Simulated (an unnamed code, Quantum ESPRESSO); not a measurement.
# Tuning the work function of Nb(100), part 4 of 9

Aim: how a monolayer of each of several elements shifts the work function of Nb(100).

Quantum ESPRESSO 7.5; plane-wave DFT, PBE, GBRV ultrasoft pseudopotentials; geometry by the unnamed code with PAW datasets.

So far. Step 4 (Projections on atomic orbitals, clean face): The atomic orbitals miss 0.1 % of the occupied states; for empty states the projections can miss much more. Step 5 (Geometry from the unnamed code, C overlayer): The relaxation lowers the energy by 129 meV an atom. Held were the atoms numbered 1, 2 and 3; the forces quoted are those on the free ones.

### Step 6. Self-consistent run, C overlayer

Level of this step: plane-wave DFT, PBE, GBRV ultrasoft pseudopotentials (Quantum ESPRESSO 7.5).

File C.esm.in:

```
&control
  prefix = 'C.esm'
  outdir = './out'
  pseudo_dir = './pseudo'
  calculation = 'scf'
  tprnfor = .true.
/
&system
  ibrav = 0
  nat = 6
  ntyp = 2
  ecutwfc = 40
  ecutrho = 200
  occupations = 'smearing'
  smearing = 'mv'
  degauss = 0.02
  assume_isolated = 'esm'
  esm_bc = 'bc1'
/
&electrons
  conv_thr = 1e-07
  mixing_beta = 0.4
  electron_maxstep = 120
  mixing_mode = 'local-TF'
/
ATOMIC_SPECIES
  Nb  92.9064  nb_pbe_v1.uspp.F.UPF
  C   12.0110  c_pbe_v1.2.uspp.F.UPF
CELL_PARAMETERS angstrom
  3.30000000000000 0.00000000000000 0.00000000000000
  0.00000000000000 3.30000000000000 0.00000000000000
  0.00000000000000 0.00000000000000 25.60000000000000
ATOMIC_POSITIONS crystal
  Nb  0.000000000000 0.000000000000 -0.138218115712
  Nb  0.500000000000 0.500000000000 -0.073764990712
  Nb  0.000000000000 0.000000000000 -0.009311865712
  Nb  0.500000000000 0.500000000000 0.053085272725
  Nb  0.000000000000 0.000000000000 0.128628774433
  C   0.500000000000 0.500000000000 0.138218115712
K_POINTS automatic
  8 8 1 0 0 0
```

Launch:

```
$ OMP_NUM_THREADS=1 mpirun -n 2 pw.x -nk 2 -in C.esm.in > C.esm.out
```

Output:

```text
[banner, memory and clock lines left out]
Program PWSCF v.7.5 starts

          URL

     Message from routine setup:
     using ibrav=0 with symmetry is DISCOURAGED, use correct ibrav instead

     G-vector sticks info

     bravais-lattice index     =            0
     lattice parameter (alat)  =       6.2361  a.u.
     unit-cell volume          =    1881.3277 (a.u.)^3
     number of atoms/cell      =            6
     number of atomic types    =            2
     number of electrons       =        69.00
     number of Kohn-Sham states=           42
     kinetic-energy cutoff     =      40.0000  Ry
     charge density cutoff     =     200.0000  Ry
     scf convergence threshold =      1.0E-07
     mixing beta               =       0.4000
     number of iterations used =            8  local-TF  mixing
     Exchange-correlation= SLA  PW   PBE  PBE
                           (   1   4   3   4   0   0   0)

     Effective Screening Medium Method
     Boundary Conditions: Vacuum-Slab-Vacuum
     total charge in unit cell        =   0.0000
     grid points for fit at edges     =        4

     celldm(1)=   6.236096  celldm(2)=   0.000000  celldm(3)=   0.000000
     celldm(4)=   0.000000  celldm(5)=   0.000000  celldm(6)=   0.000000

     crystal axes: (cart. coord. in units of alat)
               a(1) = (   1.000000   0.000000   0.000000 )
               a(2) = (   0.000000   1.000000   0.000000 )
               a(3) = (   0.000000   0.000000   7.757576 )

     reciprocal axes: (cart. coord. in units 2 pi/alat)
               b(1) = (  1.000000  0.000000  0.000000 )
               b(2) = (  0.000000  1.000000  0.000000 )
               b(3) = (  0.000000  0.000000  0.128906 )

     PseudoPot. # 1 for Nb read from file:
     ./pseudo/nb_pbe_v1.uspp.F.UPF
     Pseudo is Ultrasoft + core correction, Zval = 13.0
     Generated by new atomic code, or converted to UPF format
     Using radial grid of  887 points,  6 beta functions with:
                l(1) =   0
                l(2) =   0
                l(3) =   1
                l(4) =   1
                l(5) =   2
                l(6) =   2
     Q(r) pseudized with  6 coefficients,  rinner =    1.000   1.000   1.000
                                                       1.000   1.000

     PseudoPot. # 2 for C  read from file:
     ./pseudo/c_pbe_v1.2.uspp.F.UPF
     Pseudo is Ultrasoft + core correction, Zval =  4.0
     Generated by new atomic code, or converted to UPF format
     Using radial grid of  721 points,  4 beta functions with:
                l(1) =   0
                l(2) =   0
                l(3) =   1
                l(4) =   1
     Q(r) pseudized with  8 coefficients,  rinner =    1.100   1.100   1.100

     atomic species   valence    mass     pseudopotential
     Nb               13.00    92.90640     Nb( 1.00)
     C                 4.00    12.01100     C ( 1.00)

      8 Sym. Ops. (no inversion) found

   Cartesian axes

     site n.     atom                  positions (alat units)
         1        Nb     tau(   1) = (   0.0000000   0.0000000  -1.0722375  )
         2        Nb     tau(   2) = (   0.5000000   0.5000000  -0.5722375  )
         3        Nb     tau(   3) = (   0.0000000   0.0000000  -0.0722375  )
         4        Nb     tau(   4) = (   0.5000000   0.5000000   0.4118130  )
         5        Nb     tau(   5) = (   0.0000000   0.0000000   0.9978475  )
         6        C      tau(   6) = (   0.5000000   0.5000000   1.0722375  )

     number of k points=    15  Marzari-Vanderbilt smearing, width (Ry)=  0.0200
                       cart. coord. in units 2pi/alat
        k(    1) = (   0.0000000   0.0000000   0.0000000), wk =   0.0312500
        k(    2) = (   0.0000000   0.1250000   0.0000000), wk =   0.1250000
        k(    3) = (   0.0000000   0.2500000   0.0000000), wk =   0.1250000
        k(    4) = (   0.0000000   0.3750000   0.0000000), wk =   0.1250000
        k(    5) = (   0.0000000  -0.5000000   0.0000000), wk =   0.0625000
        k(    6) = (   0.1250000   0.1250000   0.0000000), wk =   0.1250000
        k(    7) = (   0.1250000   0.2500000   0.0000000), wk =   0.2500000
        k(    8) = (   0.1250000   0.3750000   0.0000000), wk =   0.2500000
        k(    9) = (   0.1250000  -0.5000000   0.0000000), wk =   0.1250000
        k(   10) = (   0.2500000   0.2500000   0.0000000), wk =   0.1250000
        k(   11) = (   0.2500000   0.3750000   0.0000000), wk =   0.2500000
        k(   12) = (   0.2500000  -0.5000000   0.0000000), wk =   0.1250000
        k(   13) = (   0.3750000   0.3750000   0.0000000), wk =   0.1250000
        k(   14) = (   0.3750000  -0.5000000   0.0000000), wk =   0.1250000
        k(   15) = (  -0.5000000  -0.5000000   0.0000000), wk =   0.0312500

     Dense  grid:    89773 G-vectors     FFT dimensions: (  30,  30, 225)

     Smooth grid:    64403 G-vectors     FFT dimensions: (  25,  25, 200)

     Initial potential from superposition of free atoms

     starting charge      68.9863, renormalised to      69.0000

     negative rho (up, down):  5.253E-03 0.000E+00
     Starting wfcs are   69 randomized atomic wfcs

     Self-consistent Calculation

     iteration #  1     ecut=    40.00 Ry     beta= 0.40
     Davidson diagonalization with overlap
     ethr =  1.00E-02,  avg # of iterations =  1.5

     negative rho (up, down):  3.001E-03 0.000E+00

     total energy              =    -600.87743675 Ry
     estimated scf accuracy    <       5.58337070 Ry

     iteration #  2     ecut=    40.00 Ry     beta= 0.40
     Davidson diagonalization with overlap
     ethr =  8.09E-03,  avg # of iterations =  1.0

     negative rho (up, down):  1.188E-03 0.000E+00

     total energy              =    -600.50560159 Ry
     estimated scf accuracy    <       2.12914624 Ry

     iteration #  3     ecut=    40.00 Ry     beta= 0.40
     Davidson diagonalization with overlap
     ethr =  3.09E-03,  avg # of iterations =  5.5

     negative rho (up, down):  1.231E-03 0.000E+00

     total energy              =    -600.88394804 Ry
     estimated scf accuracy    <       1.76689199 Ry

     iteration #  4     ecut=    40.00 Ry     beta= 0.40
     Davidson diagonalization with overlap
     ethr =  2.56E-03,  avg # of iterations =  1.1

     negative rho (up, down):  7.382E-04 0.000E+00

     total energy              =    -600.98230764 Ry
     estimated scf accuracy    <       0.49833198 Ry

     iteration #  5     ecut=    40.00 Ry     beta= 0.40
     Davidson diagonalization with overlap
     ethr =  7.22E-04,  avg # of iterations = 10.6

[...]
-2.8958  -2.6631

          k = 0.0000 0.1250 0.0000 (  8031 PWs)   bands (ev):

   -59.2456 -59.1732 -58.5526 -58.4556 -58.2141 -35.3323 -35.3031 -35.2409
   -35.2218 -35.1820 -35.1559 -34.8107 -34.7838 -34.6570 -34.5518 -34.4325
   -34.3868 -34.0918 -34.0138 -34.0137 -14.6174  -9.1710  -7.8083  -7.4538
    -7.3574  -6.8502  -6.6487  -6.2176  -5.7638  -5.4377  -4.6328  -4.2963
    -4.1932  -4.0280  -3.9189  -3.6486  -3.5915  -3.4747  -3.1036  -2.7682
    -2.5140  -2.5053

          k = 0.0000 0.2500 0.0000 (  8055 PWs)   bands (ev):

   -59.2374 -59.1615 -58.5208 -58.4522 -58.2364 -35.3810 -35.3499 -35.3363
   -35.2966 -35.1621 -35.1223 -34.8876 -34.8407 -34.5926 -34.5278 -34.4634
   -34.3955 -34.0854 -34.0650 -34.0324 -14.0976  -8.4576  -7.6660  -7.5782
    -7.0769  -7.0117  -6.7742  -6.5296  -6.0510  -5.1421  -4.8471  -4.7324
    -4.7154  -4.2731  -3.8336  -3.7737  -3.1837  -3.1716  -2.8500  -2.6784
    -2.6402  -2.0412

          k = 0.0000 0.3750 0.0000 (  8080 PWs)   bands (ev):

   -59.2291 -59.1496 -58.4820 -58.4487 -58.2657 -35.4814 -35.4334 -35.4020
   -35.3088 -35.1427 -35.0876 -34.9693 -34.8825 -34.5552 -34.4967 -34.4506
   -34.4051 -34.1883 -34.0685 -34.0204 -13.4519  -8.7210  -7.7567  -7.6062
    -7.2601  -7.2191  -6.7019  -6.3677  -5.4414  -5.2880  -5.1781  -4.7860
    -4.4847  -4.1881  -3.9640  -3.5879  -3.3779  -2.5882  -2.4260  -2.2872
    -2.2634  -1.8600

          k = 0.0000-0.5000 0.0000 (  8084 PWs)   bands (ev):

   -59.2257 -59.1447 -58.4625 -58.4470 -58.2817 -35.5262 -35.4632 -35.4337
   -35.3092 -35.1347 -35.0730 -35.0089 -34.8945 -34.5706 -34.4415 -34.4269
   -34.4071 -34.2630 -34.0649 -34.0198 -13.1124  -9.2100  -7.7551  -7.5123
    -7.4467  -7.3596  -6.4662  -5.9070  -5.4506  -5.3339  -5.3254  -4.9544
    -4.2712  -4.2595  -3.9176  -3.8730  -2.7579  -2.6783  -2.1786  -2.0916
    -1.9706  -1.5838

          k = 0.1250 0.1250 0.0000 (  8061 PWs)   bands (ev):

   -59.2423 -59.1687 -58.5415 -58.4540 -58.2210 -35.3366 -35.3026 -35.2366
   -35.2286 -35.2114 -35.2065 -34.8160 -34.7699 -34.7297 -34.5053 -34.4356
   -34.4107 -34.0844 -34.0579 -33.9976 -14.4489  -8.8977  -7.6187  -7.2693
    -7.1915  -6.7452  -6.6050  -6.3260  -6.0194  -5.9708  -4.7838  -4.6088
    -4.4503  -4.0854  -3.8602  -3.7593  -3.4263  -3.2149  -3.0557  -2.7229
    -2.3836  -2.3796

          k = 0.1250 0.2500 0.0000 (  8046 PWs)   bands (ev):

   -59.2342 -59.1577 -58.5120 -58.4501 -58.2403 -35.3699 -35.3440 -35.3238
   -35.2922 -35.2100 -35.1767 -34.8740 -34.8400 -34.6964 -34.4913 -34.4598
   -34.4156 -34.1221 -34.0511 -34.0235 -14.0116  -8.2111  -7.7573  -7.3165
    -6.8199  -6.7773  -6.6362  -6.5989  -6.0000  -5.4454  -5.1552  -4.9267
    -4.7214  -4.3517  -4.3061  -3.8982  -3.5613  -2.9353  -2.6533  -2.4925
    -2.2839  -1.8705

          k = 0.1250 0.3750 0.0000 (  8037 PWs)   bands (ev):

   -59.2262 -59.1466 -58.4769 -58.4461 -58.2653 -35.4649 -35.4187 -35.3928
   -35.3016 -35.1881 -35.1397 -34.9785 -34.8668 -34.6579 -34.4962 -34.4596
   -34.4084 -34.1688 -34.0566 -34.0462 -13.5097  -8.5713  -7.5603  -7.3227
    -7.1257  -6.9593  -6.4889  -6.2637  -5.5581  -5.4633  -5.2924  -5.0675
    -4.5045  -4.3114  -3.9859  -3.8717  -3.7383  -3.0202  -2.4788  -2.1096
    -1.8394  -1.6801

          k = 0.1250-0.5000 0.0000 (  8044 PWs)   bands (ev):

   -59.2229 -59.1420 -58.4595 -58.4441 -58.2787 -35.5074 -35.4538 -35.4168
   -35.3024 -35.1780 -35.1199 -35.0333 -34.8720 -34.6469 -34.4935 -34.4497
   -34.3980 -34.2063 -34.0586 -34.0531 -13.2715  -8.8927  -7.5095  -7.3611
    -7.1622  -7.1568  -6.3126  -5.7381  -5.6182  -5.5870  -5.4700  -5.3426
    -4.2407  -4.1424  -3.9453  -3.5636  -3.5492  -3.1601  -2.2447  -1.9938
    -1.8151  -1.5568

          k = 0.2500 0.2500 0.0000 (  8017 PWs)   bands (ev):

   -59.2267 -59.1485 -58.4895 -58.4449 -58.2509 -35.3635 -35.3439 -35.3261
   -35.3092 -35.2694 -35.2521 -34.8773 -34.8477 -34.8198 -34.5094 -34.4750
   -34.4248 -34.1313 -34.0837 -34.0191 -13.8249  -8.0112  -7.6444  -6.8587
    -6.7347  -6.5111  -6.1089  -5.9410  -5.9065  -5.7093  -5.5434  -5.3066
    -4.9255  -4.7948  -4.7899  -3.9661  -3.8578  -3.1024  -2.4219  -2.3402
    -1.7110  -1.4122

          k = 0.2500 0.3750 0.0000 (  8012 PWs)   bands (ev):

   -59.2192 -59.1393 -58.4641 -58.4396 -58.2646 -35.4320 -35.4045 -35.3793
   -35.3219 -35.2485 -35.2253 -35.0028 -34.8609 -34.7759 -34.5404 -34.5077
   -34.4164 -34.1363 -34.1172 -34.0385 -13.6735  -8.1011  -7.2467  -6.8402
    -6.7962  -6.4821  -6.2192  -6.0092  -5.7651  -5.5164  -5.2968  -5.0971
    -4.9121  -4.8079  -4.5968  -3.9848  -3.5308  -3.3475  -2.3643  -2.1582
    -1.4657  -1.1971

          k = 0.2500-0.5000 0.0000 (  8036 PWs)   bands (ev):

   -59.2160 -59.1354 -58.4525 -58.4372 -58.2715 -35.4711 -35.4400 -35.3965
   -35.3206 -35.2399 -35.2023 -35.0686 -34.8583 -34.7371 -34.5521 -34.5300
   -34.4146 -34.1526 -34.1191 -34.0508 -13.6228  -8.0528  -7.1922  -6.9675
    -6.8105  -6.5748  -6.3121  -6.0088  -5.9017  -5.6156  -5.2394  -5.1347
    -4.4991  -4.4145  -4.2957  -3.9155  -3.8004  -2.8903  -2.2440  -2.0137
    -1.5447  -1.1485

          k = 0.3750 0.3750 0.0000 (  8017 PWs)   bands (ev):

   -59.2121 -59.1319 -58.4510 -58.4330 -58.2642 -35.4315 -35.4202 -35.4122
   -35.4011 -35.2365 -35.2300 -35.0042 -34.9600 -34.7248 -34.5933 -34.5370
   -34.4547 -34.2331 -34.0860 -34.0402 -13.8582  -7.4853  -7.1643  -7.0088
    -6.6763  -6.2722  -6.0535  -5.7946  -5.7575  -5.4060  -5.3456  -5.2056
    -5.1862  -4.6858  -4.3417  -3.9546  -3.0255  -2.8636  -2.1544  -1.9943
    -1.2015  -0.6807

          k = 0.3750-0.5000 0.0000 (  8018 PWs)   bands (ev):

   -59.2092 -59.1289 -58.4455 -58.4302 -58.2643 -35.4601 -35.4436 -35.4407
   -35.4029 -35.2227 -35.2170 -35.0426 -34.9542 -34.6574 -34.6310 -34.5634
   -34.4681 -34.2920 -34.0667 -34.0487 -13.9380  -7.2253  -7.2160  -7.0576
    -6.6588  -6.2343  -6.1282  -5.8331  -5.7860  -5.5356  -5.4605  -5.3186
    -4.9048  -4.4210  -4.0592  -3.8590  -2.7716  -2.1173  -2.0263  -1.9152
    -1.0272  -0.7070

          k =-0.5000-0.5000 0.0000 (  8040 PWs)   bands (ev):

   -59.2063 -59.1261 -58.4426 -58.4273 -58.2613 -35.4761 -35.4761 -35.4387
   -35.4387 -35.2095 -35.2039 -35.0049 -35.0049 -34.6742 -34.5622 -34.5622
   -34.5059 -34.4028 -34.0488 -34.0488 -14.0602  -7.3642  -7.3016  -6.6189
    -6.6189  -6.1544  -6.0132  -5.8844  -5.8844  -5.5363  -5.5363  -5.0995
    -5.0995  -4.6129  -3.6273  -3.6273  -1.9551  -1.8320  -1.5543  -1.5541
    -0.7496  -0.5214

     the Fermi energy is    -4.0631 ev

!    total energy              =    -600.97188138 Ry
     estimated scf accuracy    <       0.00000004 Ry
     smearing contrib. (-TS)   =      -0.00104312 Ry
     internal energy E=F+TS    =    -600.97083827 Ry

     The total energy is F=E-TS. E is the sum of the following terms:
     one-electron contribution =    8361.04524704 Ry
     hartree contribution      =   -4198.68962371 Ry
     xc contribution           =     -95.25692124 Ry
     ewald contribution        =   -4668.06954036 Ry

     convergence has been achieved in  46 iterations

     negative rho (up, down):  5.708E-03 0.000E+00

     Forces acting on atoms (cartesian axes, Ry/au):

     atom    1 type  1   force =     0.00000000    0.00000000    0.03714224
     atom    2 type  1   force =     0.00000000    0.00000000   -0.02319309
     atom    3 type  1   force =     0.00000000    0.00000000   -0.01223489
     atom    4 type  1   force =     0.00000000    0.00000000   -0.00172951
     atom    5 type  1   force =     0.00000000    0.00000000   -0.00069127
     atom    6 type  2   force =     0.00000000    0.00000000    0.00080727

     Total force =     0.045511     Total SCF correction =     0.000575

     XML data file, charge density, pseudopotentials, collected wavefunctions

Note: The following floating-point exceptions are signalling: IEEE_DIVIDE_BY_ZERO IEEE_UNDERFLOW_FLAG IEEE_DENORMAL
Note: The following floating-point exceptions are signalling: IEEE_DIVIDE_BY_ZERO IEEE_UNDERFLOW_FLAG IEEE_DENORMAL
```

Hardware: 2 MPI ranks of Intel Xeon Platinum 8259CL at 2.50GHz (Skylake/Cascade Lake), shared host.

Numbers from this step:

```
free energy                                                    : -8176.6390 eV
Fermi energy                                                   : -4.063 eV
vacuum line at the lower end of the cell, over the Fermi level : 3.781 eV
vacuum line at the upper end of the cell, over the Fermi level : 4.345 eV
```

The potential energy, planar mean oscillates, so the rows of the table below give means over windows of 1.71 Å about each position, cut where the curve ends. Its maxima inside the range that stand out by 2 % of the span (Å: eV): -2.7: -6.65, -1.0: -6.72, 0.6: -7.53, 2.3: -3.17. Its minima: -3.5: -21.8, -1.9: -21.3, -0.2: -21.4, 1.4: -21.2, 3.4: -27.7.

Electrostatic potential energy of an electron; zero at the Fermi level. The potential energy, planar mean by z; means over each step:

| z (Å) | potential energy, planar mean (eV) |
| --- | --- |
| -11.88 | 3.78 |
| -10.18 | 3.78 |
| -8.47 | 3.78 |
| -6.76 | 3.70 |
| -5.05 | 1.17 |
| -3.34 | -13.7 |
| -1.63 | -13.8 |
| 0.08 | -14.3 |
| 1.79 | -11.8 |
| 3.50 | -15.7 |
| 5.21 | 3.48 |
| 6.92 | 4.34 |
| 8.63 | 4.34 |
| 10.34 | 4.34 |
| 12.05 | 4.34 |

The covered face stands at 4.34 eV against 3.63 eV when clean.

Inside the slab this potential holds the local part of the pseudopotentials, which can be repulsive at the nuclei; only its value in the vacuum has a meaning of its own.

(Continued in part 5 of 9.)

[Logs are printed without paths, hosts, clocks, repeated set-up lines and the standing remarks that a program may print on its own settings, such as how far it seeks lower states.]

[Hosts, paths, dates, database ids (printed as entryN), source tags and the programs' standing remarks are cut or masked in the printed files.]

[Maps of the electrostatic potential energy from the unnamed code leave out the sawtooth potential of an applied field or a dipole correction, so their vacuum need not be flat; planar profiles and work functions include it.]
